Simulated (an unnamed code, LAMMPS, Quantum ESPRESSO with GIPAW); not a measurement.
# From local structure to NMR parameters in P2Si3Ca2Na4O15

The model is a phosphosilicate glass of 26 atoms, P2Si3Ca2Na4O15, relaxed by DFT.

```xyz
26
Lattice="7.3742 0.2453 0.6110 0.2453 7.1345 -0.2136 0.6110 -0.2136 7.1418" Properties=species:S:1:pos:R:3 pbc="T T T"
P     6.0335    0.9190    3.7331
P     1.6606    6.3804    6.0557
Si    1.4006    1.3916    4.1160
Si    2.7088    3.2776    2.2010
Si    7.2207    4.1245    6.0817
Ca    6.1865    4.4461    2.7170
Ca    5.7996    1.6159    7.6165
Na    4.1490    3.0422    4.8953
Na    2.1559    5.9935    1.9552
Na    4.4755    6.1162    4.8798
Na    0.9274    2.4159    0.2723
O     3.1627    2.6070    0.7754
O    -0.1742    0.3440   -0.1215
O     0.8375    2.5577    5.0758
O     5.8308    6.7155    2.9548
O     6.8449    3.7226    7.5967
O     6.0215    4.3695    5.0644
O     1.1700    3.8270    2.1022
O     5.5324    1.1301    5.1841
O     0.9210    5.1820    5.3493
O     5.7143    2.0923    2.7948
O     2.8978    5.9092    6.7840
O     2.0145    0.1272    5.0295
O     2.6797    1.8946    3.2807
O     7.6745    0.8716    3.7732
O     3.7216    4.3518    2.8920
```

Atoms are numbered through the whole cell, in this order.

| atom | surroundings | further | mean bond (Å) | bridge angle (°) |
| --- | --- | --- | --- | --- |
| P1 | Q1 | next 1 Si | 1.562 | 132 |
| P2 | Q2 | next 2 Si | 1.560 | 141 |
| Ca6 | Ca[6] | - | 2.374 | - |
| Ca7 | Ca[5] | - | 2.359 | - |
| O12 | non-bridging Si-O | near 1 Ca, 1 Na | 1.640 | - |
| O13 | non-bridging P-O | near 1 Ca, 1 Na | 1.518 | - |
| O14 | bridging Si-O-Si | near 1 Na | 1.655 | 155 |
| O15 | non-bridging P-O | near 1 Ca, 1 Na | 1.520 | - |
| O16 | non-bridging Si-O | near 2 Ca, 1 Na | 1.612 | - |
| O17 | non-bridging Si-O | near 1 Ca, 2 Na | 1.592 | - |
| O18 | non-bridging Si-O | near 1 Ca, 2 Na | 1.637 | - |
| O19 | non-bridging P-O | near 1 Ca, 2 Na | 1.550 | - |
| O20 | bridging P-O-Si | - | 1.634 | 148 |
| O21 | non-bridging P-O | near 2 Ca, 1 Na | 1.536 | - |
| O22 | non-bridging P-O | near 2 Na | 1.511 | - |
| O23 | bridging P-O-Si | near 1 Na | 1.656 | 133 |
| O24 | bridging Si-O-Si | near 1 Na | 1.682 | 125 |
| O25 | bridging P-O-Si | near 1 Na | 1.644 | 132 |
| O26 | non-bridging Si-O | near 1 Ca, 3 Na | 1.630 | - |

Q: Estimate the NMR parameters of these atoms (PBE; GIPAW shieldings, PAW field gradients).

Reference lines, from the same functional and files: 31P: δ = (280.8 − σ) / 1.327, zero at 85 % H3PO4, fitted to 6 measured sites in AlPO4, BPO4, CaHPO4·2H2O, GaPO4, Li3PO4 and NH4H2PO4, with a scatter of 0.93 ppm (standard error over the points kept). Those crystals were relaxed in atoms and cell by the unnamed code on the PAW set used for this model (soft_1). The σ that goes into the line is σ_iso plus the shape term of a spherical sample, 7.2 ppm here. No line is used for 43Ca: fewer than four measured compounds were at hand.

σ_iso holds no macroscopic shape term. C_Q is for 43Ca and 17O.

| atom | σ_iso (ppm) | span (ppm) | δ_iso (ppm) | C_Q (MHz) | η_Q |
| --- | --- | --- | --- | --- | --- |
| P1 | 283.4 | 143.6 | -7.4 | - | - |
| P2 | 293.2 | 215.0 | -14.8 | - | - |
| Ca6 | 1089 | 54 | - | 1.94 | 0.49 |
| Ca7 | 1084 | 138 | - | 5.41 | 0.64 |
| O12 | 123.6 | 181.8 | - | -3.42 | 0.03 |
| O13 | 136.8 | 113.3 | - | -5.49 | 0.06 |
| O14 | 194.1 | 79.5 | - | -6.02 | 0.31 |
| O15 | 139.9 | 127.9 | - | -5.43 | 0.14 |
| O16 | 126.6 | 101.5 | - | -3.26 | 0.48 |
| O17 | 181.5 | 90.6 | - | -3.28 | 0.22 |
| O18 | 165.2 | 137.3 | - | -3.28 | 0.46 |
| O19 | 149.9 | 116.0 | - | -5.95 | 0.09 |
| O20 | 159.2 | 111.3 | - | -8.09 | 0.24 |
| O21 | 115.7 | 80.0 | - | -5.70 | 0.14 |
| O22 | 159.6 | 95.7 | - | -5.22 | 0.23 |
| O23 | 151.2 | 104.5 | - | -7.02 | 0.38 |
| O24 | 181.8 | 69.4 | - | -4.67 | 0.33 |
| O25 | 153.5 | 102.2 | - | -6.89 | 0.57 |
| O26 | 183.9 | 81.8 | - | -3.25 | 0.18 |

The mean 31P shift falls with the number of bridging anions, by 7 ppm per bridge from Q1 to Q2, the order on which Qn assignments rest, though with so few atoms angles weigh in as well. Non-bridging oxygens have smaller couplings than bridging ones (mean P_Q 4.5 against 6.7 MHz), as their bonds to the modifiers are more ionic. The shares of structural units belong to this one small cell, cooled at 20 K/ps, and are not those of a real glass; strain and the lack of motion tend to raise C_Q of tetrahedral and modifier sites. In tests on four oxide crystals this set-up gave field gradients 4 to 9 % above those of a second PAW code at oxygen, and 6 % below at Al in corundum. Semilocal functionals place the empty d states of Ca too low, which deshields neighbouring O and F too much. The k mesh (2×2×2, shifted) is coarse and was not converged for this cell.

Measured cost of this study's runs, whether or not they are used above (PBE, Na4Ca2Si3P2O15, 26 atoms, k-mesh 2×2×2), on shared hosts:

| program | run | cutoff | hardware | wall time |
| --- | --- | --- | --- | --- |
| unnamed code | SCF and fields at the nuclei | 420 eV | 4 threads of Arm Neoverse V1 | 10 s |

Each time is that of one step. Some steps read the files of earlier runs, which need not all be listed here.

[Logs are printed without paths, hosts, clocks, repeated set-up lines and the standing remarks that a program may print on its own settings, such as how far it seeks lower states.]

[Hosts, paths, dates, database ids (printed as entryN), source tags and the programs' standing remarks are cut or masked in the printed files.]

[Where a shifted k mesh is named, it is that of the shielding runs; field gradients and relaxations by the unnamed code can have run on the unshifted mesh.]

[This study's Quantum ESPRESSO runs used a patched development version (8.0dev).]
